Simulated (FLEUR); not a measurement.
# Magnetic state of KCoF3 from several starts, part 2 of 3

Does KCoF3 prefer parallel or opposed moments?

FLEUR MaX-R8.1; PBEsol; all-electron FLAPW, Dirac cores, scalar-relativistic bands.

So far. Step 2 (Order 1, typed as ferro +): After 19 cycles the largest moment stands at 2.73 μB.

### 3. Start 2: antiferro q=(0,0,1/2) +-

Reversing part of the moments tests the sign of the couplings between them.

This order needs a doubled cell of 10 atoms. The mesh is halved along the doubled vector, so that both cells sample the same points. The k list default-1 (kpts.xml, not shown) is a Γ-centred 6×6×3 mesh.

inp.xml reads:

```
<?xml version="1.0" encoding="UTF-8" standalone="no"?>
<fleurInput fleurInputVersion="0.39">
   <comment>
      KCoF3
   </comment>
   <calculationSetup>
      <cutoffs Kmax="4.4" Gmax="13.2" GmaxXC="13.2" numbands="0"/>
      <scfLoop itmax="130" minDistance="0.00002" maxIterBroyd="15" imix="Anderson" alpha="0.05" precondParam="0.0" spinf="2.0" sdNocoIR="T"/>
      <coreElectrons ctail="T" frcor="F" kcrel="0" coretail_lmax="0"/>
      <xcFunctional name="PBEs" relativisticCorrections="F"/>
      <magnetism jspins="2"/>
      <soc l_soc="F" theta="0.0" phi="0.0" spav="F"/>
      <expertModes spex="0" secvar="F"/>
      <geometryOptimization l_f="F" forcealpha="1.0" forcemix="BFGS" epsdisp="0.00001" epsforce="0.00001"/>
      <ldaU l_linMix="F" mixParam="0.05" spinf="1.0"/>
   </calculationSetup>
   <cell>
      <bzIntegration valenceElectrons="94.0" mode="hist" fermiSmearingEnergy="0.00110248">
         <kPointListSelection listName="default-1"/>
         <xi:include xmlns:xi="http://www.w3.org/2001/XInclude" href="kpts.xml"> </xi:include>
      </bzIntegration>
      <xi:include xmlns:xi="http://www.w3.org/2001/XInclude" href="sym.xml"> </xi:include>
      <bulkLattice scale="1.0">
         <bravaisMatrix>
            <row-1>    7.6930750532465995     0.0000000000000000     0.0000000000000000</row-1>
            <row-2>    0.0000000000000000     7.6930750532465995     0.0000000000000000</row-2>
            <row-3>    0.0000000000000000     0.0000000000000000    15.3861501064931989</row-3>
         </bravaisMatrix>
      </bulkLattice>
   </cell>
   <atomSpecies>
      <species name="Potassium (K)" element="K" atomicNumber="19">
         <mtSphere radius="2.8" gridPoints="925" logIncrement="0.013"/>
         <atomicCutoffs lmax="10" lnonsphr="8"/>
         <electronConfig flipSpins="F">
            <coreConfig>(1s1/2) (2s1/2) (2p1/2) (2p3/2)</coreConfig>
            <valenceConfig>(3s1/2) (3p1/2) (3p3/2) (4s1/2)</valenceConfig>
            <stateOccupation state="(4s1/2)" spinUp="0.500000" spinDown="0.500000"/>
         </electronConfig>
         <energyParameters s="4" p="4" d="3" f="4"/>
         <lo type="SCLO" l="0" n="3" eDeriv="0"/>
         <lo type="SCLO" l="1" n="3" eDeriv="0"/>
      </species>
      <species name="Cobalt (Co3.000" element="Co" atomicNumber="27">
         <mtSphere radius="2.4" gridPoints="793" logIncrement="0.015"/>
         <atomicCutoffs lmax="10" lnonsphr="8"/>
         <electronConfig flipSpins="F">
            <coreConfig>(1s1/2) (2s1/2) (2p1/2) (2p3/2)</coreConfig>
            <valenceConfig>(3s1/2) (3p1/2) (3p3/2) (4s1/2) (3d3/2) (3d5/2)</valenceConfig>
            <stateOccupation state="(3d3/2)" spinUp="2.0" spinDown="0.8"/>
            <stateOccupation state="(3d5/2)" spinUp="3.0" spinDown="1.2"/>
         </electronConfig>
         <energyParameters s="4" p="4" d="3" f="4"/>
         <lo type="SCLO" l="0" n="3" eDeriv="0"/>
         <lo type="SCLO" l="1" n="3" eDeriv="0"/>
      </species>
      <species name="Cobalt (Co-3.000" element="Co" atomicNumber="27">
         <mtSphere radius="2.4" gridPoints="793" logIncrement="0.015"/>
         <atomicCutoffs lmax="10" lnonsphr="8"/>
         <electronConfig flipSpins="F">
            <coreConfig>(1s1/2) (2s1/2) (2p1/2) (2p3/2)</coreConfig>
            <valenceConfig>(3s1/2) (3p1/2) (3p3/2) (4s1/2) (3d3/2) (3d5/2)</valenceConfig>
            <stateOccupation state="(3d3/2)" spinUp="0.8" spinDown="2.0"/>
            <stateOccupation state="(3d5/2)" spinUp="1.2" spinDown="3.0"/>
         </electronConfig>
         <energyParameters s="4" p="4" d="3" f="4"/>
         <lo type="SCLO" l="0" n="3" eDeriv="0"/>
         <lo type="SCLO" l="1" n="3" eDeriv="0"/>
      </species>
      <species name="Fluorine (F)" element="F" atomicNumber="9">
         <mtSphere radius="1.35" gridPoints="447" logIncrement="0.024"/>
         <atomicCutoffs lmax="6" lnonsphr="4"/>
         <electronConfig flipSpins="F">
            <coreConfig>(1s1/2)</coreConfig>
            <valenceConfig>(2s1/2) (2p1/2) (2p3/2)</valenceConfig>
            <stateOccupation state="(2p1/2)" spinUp="0.833333" spinDown="0.833333"/>
            <stateOccupation state="(2p3/2)" spinUp="1.666667" spinDown="1.666667"/>
         </electronConfig>
         <energyParameters s="2" p="2" d="3" f="4"/>
      </species>
   </atomSpecies>
   <atomGroups>
      <atomGroup species="Potassium (K)">
         <relPos label="                   1">.0000000000 .0000000000 -1.000/4.000</relPos>
         <relPos label="                   2">.0000000000 .0000000000 1.000/4.000</relPos>
         <force calculate="T" relaxXYZ="TTT"/>
      </atomGroup>
      <atomGroup species="Cobalt (Co3.000">
         <relPos label="                   3">1.000/2.000 1.000/2.000 .0000000000</relPos>
         <force calculate="T" relaxXYZ="TTT"/>
      </atomGroup>
      <atomGroup species="Cobalt (Co-3.000">
         <relPos label="                   4">1.000/2.000 1.000/2.000 1.000/2.000</relPos>
         <force calculate="T" relaxXYZ="TTT"/>
      </atomGroup>
      <atomGroup species="Fluorine (F)">
         <relPos label="                   5">.0000000000 1.000/2.000 .0000000000</relPos>
         <relPos label="                   7">1.000/2.000 .0000000000 .0000000000</relPos>
         <force calculate="T" relaxXYZ="TTT"/>
      </atomGroup>
      <atomGroup species="Fluorine (F)">
         <relPos label="                   6">.0000000000 1.000/2.000 1.000/2.000</relPos>
         <relPos label="                   8">1.000/2.000 .0000000000 1.000/2.000</relPos>
         <force calculate="T" relaxXYZ="TTT"/>
      </atomGroup>
      <atomGroup species="Fluorine (F)">
         <relPos label="                   9">1.000/2.000 1.000/2.000 -1.000/4.000</relPos>
         <relPos label="                  10">1.000/2.000 1.000/2.000 1.000/4.000</relPos>
         <force calculate="T" relaxXYZ="TTT"/>
      </atomGroup>
   </atomGroups>
   <output dos="F" band="F" slice="F">
      <bandDOS minEnergy="-.5*Htr" maxEnergy="0.5*Htr" sigma="0.015" storeEVData="T"/>
      <plotting iplot="0" polar="F">
         <plot TwoD="T" vec1="  1.0  0.0  0.0" vec2="  0.0  1.0  0.0" vec3="  0.0  0.0  1.0" zero="  0.0  0.0  0.0" file="plot"/>
      </plotting>
      <moessbauerParams electricFieldGradient="F" isomerShift="F" coreHyperfine="F" valenceHyperfine="F"/>
   </output>
</fleurInput>
```

crystal.txt reads:

```
KCoF3
&input film=F cartesian=F /
4.07100000000  0.00000000000  0.00000000000
0.00000000000  4.07100000000  0.00000000000
0.00000000000  0.00000000000  8.14200000000
1.8897261246
1.0 1.0 1.0

10
19 0.00000000000  0.00000000000  0.00000000000
19 0.00000000000  0.00000000000  0.50000000000
27 0.50000000000  0.50000000000  0.25000000000 : 3.000
27 0.50000000000  0.50000000000  0.75000000000 : -3.000
9 0.00000000000  0.50000000000  0.25000000000
9 0.00000000000  0.50000000000  0.75000000000
9 0.50000000000  0.00000000000  0.25000000000
9 0.50000000000  0.00000000000  0.75000000000
9 0.50000000000  0.50000000000  0.00000000000
9 0.50000000000  0.50000000000  0.50000000000

&kpt div1=6 div2=6 div3=3 gamma=T /
```

Launch:

```sh
> OMP_NUM_THREADS=1 inpgen -f crystal.txt > inpgen.log  # inp.xml is then edited as shown
> OMP_NUM_THREADS=1 mpirun -n 4 fleur_MPI > fleur.log
```

Log:

```text
[banner, memory and clock lines left out]
Welcome to FLEUR        (www.flapw.de)
      MaX-Release 8.1          (www.max-centre.eu)

 ========== k-point set info ==========
 Selected k-point list: default-1
 k-point list type: mesh
 6 x 6 x 3
 Number of k points: 20

 ------------Calculation Setup---------------------------
 Number of PE/node        :            4
 Number of OMP-threads    :            1
 k-points in parallel     :            4
 pe's per k-point         :            1
 No of k-point loops      :            5
 Eigenvalue solver        :       lapack
 Number of basis functions:         1393
 Approximate size of matrices (H+S) per k-point:         0.029 GB
 Iteration:     1   Distance:      16.15217297 me/bohr^3
 Iteration:     2   Distance:      14.72712809 me/bohr^3
 Iteration:     3   Distance:       9.32370657 me/bohr^3
 Iteration:     4   Distance:       6.63700020 me/bohr^3
 Iteration:     5   Distance:       3.95491876 me/bohr^3
 Iteration:     6   Distance:       1.46404557 me/bohr^3
 Iteration:     7   Distance:       1.10883934 me/bohr^3
 Iteration:     8   Distance:       0.52100377 me/bohr^3
 Iteration:     9   Distance:       0.12140172 me/bohr^3
 Iteration:    10   Distance:       0.09814274 me/bohr^3
 Iteration:    11   Distance:       0.03737913 me/bohr^3
 Iteration:    12   Distance:       0.03382105 me/bohr^3
 Iteration:    13   Distance:       0.01652410 me/bohr^3
 Iteration:    14   Distance:       0.00718162 me/bohr^3
 Iteration:    15   Distance:       0.00420522 me/bohr^3
 Iteration:    16   Distance:       0.00375528 me/bohr^3
 Iteration:    17   Distance:       0.00734679 me/bohr^3
 Iteration:    18   Distance:       0.00240207 me/bohr^3
 Iteration:    19   Distance:       0.00093440 me/bohr^3
 Iteration:    20   Distance:       0.00037270 me/bohr^3
 Iteration:    21   Distance:       0.00014300 me/bohr^3
 Iteration:    22   Distance:       0.00010088 me/bohr^3
 Iteration:    23   Distance:       0.00003936 me/bohr^3
 Iteration:    24   Distance:       0.00001702 me/bohr^3

 ********************************************************************
 Run finished successfully
 Stop message:
   all done
 ********************************************************************

--- out.xml (last complete iteration) ---
<iteration numberForCurrentRun="   24" overallNumber="   24">
         [... left out ...]
         <bandgap value="0.0029924093" units="eV"/>
         <sumValenceSingleParticleEnergies value="-39.6578891567" units="Htr"/>
         <FermiEnergy value="0.3021346022" units="Htr"/>
         <valenceDensity>
            <mtCharges spin="1">
               <mtCharge atomType="1" total="3.9773279" s="1.0056562" p="2.9280471" d="0.0330031" f="0.0074717"/>
               <mtCharge atomType="2" total="9.3015487" s="1.1407198" p="3.1773767" d="4.9120527" f="0.0466365"/>
               <mtCharge atomType="3" total="6.6297119" s="1.1285326" p="3.1676833" d="2.2636765" f="0.0460305"/>
               <mtCharge atomType="4" total="2.7679434" s="0.7855366" p="1.9806596" d="0.0014979" f="0.0002047"/>
               <mtCharge atomType="5" total="2.6835157" s="0.7786471" p="1.9037760" d="0.0009450" f="0.0001164"/>
               <mtCharge atomType="6" total="2.7262073" s="0.7826901" p="1.9420803" d="0.0012353" f="0.0001642"/>
            </mtCharges>
            <mtCharges spin="2">
               <mtCharge atomType="1" total="3.9773279" s="1.0056562" p="2.9280471" d="0.0330031" f="0.0074717"/>
               <mtCharge atomType="2" total="6.6297121" s="1.1285326" p="3.1676833" d="2.2636767" f="0.0460305"/>
               <mtCharge atomType="3" total="9.3015487" s="1.1407198" p="3.1773767" d="4.9120527" f="0.0466365"/>
               <mtCharge atomType="4" total="2.6835157" s="0.7786471" p="1.9037760" d="0.0009450" f="0.0001164"/>
               <mtCharge atomType="5" total="2.7679434" s="0.7855366" p="1.9806596" d="0.0014979" f="0.0002047"/>
               <mtCharge atomType="6" total="2.7262073" s="0.7826901" p="1.9420803" d="0.0012353" f="0.0001642"/>
            </mtCharges>
            <spinDependentCharge spin="1" total="46.9999999" interstitial="6.7587508" mtSpheres="40.2412491"/>
            <spinDependentCharge spin="2" total="47.0000001" interstitial="6.7587508" mtSpheres="40.2412493"/>
            <totalCharge value="94.0000000000"/>
         </valenceDensity>
         [... left out ...]
         <magneticMomentsInMTSpheres units="muBohr">
            <globalMagMoment atomType="1" vec="0.00000   0.00000   0.00000"/>
            <localMagMoment atomType="1" vec="0.00000   0.00000   0.00000"/>
            <globalMagMoment atomType="2" vec="0.00000   0.00000   2.67184"/>
            <localMagMoment atomType="2" vec="0.00000   0.00000   2.67184"/>
            <globalMagMoment atomType="3" vec="0.00000   0.00000  -2.67184"/>
            <localMagMoment atomType="3" vec="0.00000   0.00000  -2.67184"/>
            <globalMagMoment atomType="4" vec="0.00000   0.00000   0.08443"/>
            <localMagMoment atomType="4" vec="0.00000   0.00000   0.08443"/>
            <globalMagMoment atomType="5" vec="0.00000   0.00000  -0.08443"/>
            <localMagMoment atomType="5" vec="0.00000   0.00000  -0.08443"/>
            <globalMagMoment atomType="6" vec="0.00000   0.00000   0.00000"/>
            <localMagMoment atomType="6" vec="0.00000   0.00000   0.00000"/>
         </magneticMomentsInMTSpheres>
         [... left out ...]
         <totalEnergy value="    -4584.9334257206" units="Htr">
            <sumOfEigenvalues value="    -2580.8181033939">
               <coreElectrons value="-2541.1602142372"/>
               <valenceElectrons value="-39.6578891567"/>
            </sumOfEigenvalues>
            <densityCoulombPotentialIntegral value="-6895.3003677852"/>
            <densityEffectivePotentialIntegral value="-7212.5319470063"/>
            <chargeDenXCDenIntegral value="-242.7234066788"/>
            <FockExchangeEnergyValence value="0.0000000000"/>
            <FockExchangeEnergyCore value="0.0000000000"/>
         [... left out ...]
            <tkbTimesEntropy value="0.0015127870"/>
            <freeEnergy value="-4584.9349385076"/>
            <extrapolationTo0K value="-4584.9341821141"/>
         </totalEnergy>
         <densityConvergence units="me/bohr^3">
            <chargeDensity spin="1" distance="0.0000113909"/>
            <chargeDensity spin="2" distance="0.0000104347"/>
            <overallChargeDensity distance="0.0000170188"/>
            <spinDensity distance="0.0000136979"/>
         </densityConvergence>
      </iteration>
```

Elapsed: 3.9 min, on 4 MPI ranks of Intel Xeon Platinum 8488C (Sapphire Rapids), shared host; peak memory 0.74 GiB.

Spin moment in the muffin-tin sphere by atom:

| atom | spin moment in the muffin-tin sphere (μB) |
| --- | --- |
| K1 | 0.00 |
| K2 | 0.00 |
| Co3 | 2.67 |
| Co4 | -2.67 |
| F5 | 0.08 |
| F6 | -0.08 |
| F7 | 0.08 |
| F8 | -0.08 |
| F9 | 0.00 |
| F10 | 0.00 |

Numbers from this step:

```yaml
free_energy: -124762.4355 eV
program_s_band_gap_on_this_mesh_in_a_metal_only_a_level_spacing: 0.002992 eV
magnetization: 0 μB
final_state: antiferromagnetic
```

It lies 27.4 meV a seeded atom under the first start, and its largest moment is 2.67 μB against 2.73 μB.

(Part 2 of 3 ends here.)

[Logs and program files are shortened in this print: banners, set-up blocks, solver, clock and traceback lines can be left out without a mark of their own.]

[Logs are printed without paths, hosts, clocks, repeated set-up lines and the standing remarks that a program may print on its own settings, such as how far it seeks lower states.]

[Hosts, paths, dates, database ids (printed as entryN), source tags and the programs' standing remarks are cut or masked in the printed files.]

[Where a cell is said to come from a database of computed structures, the database is the Materials Project.]
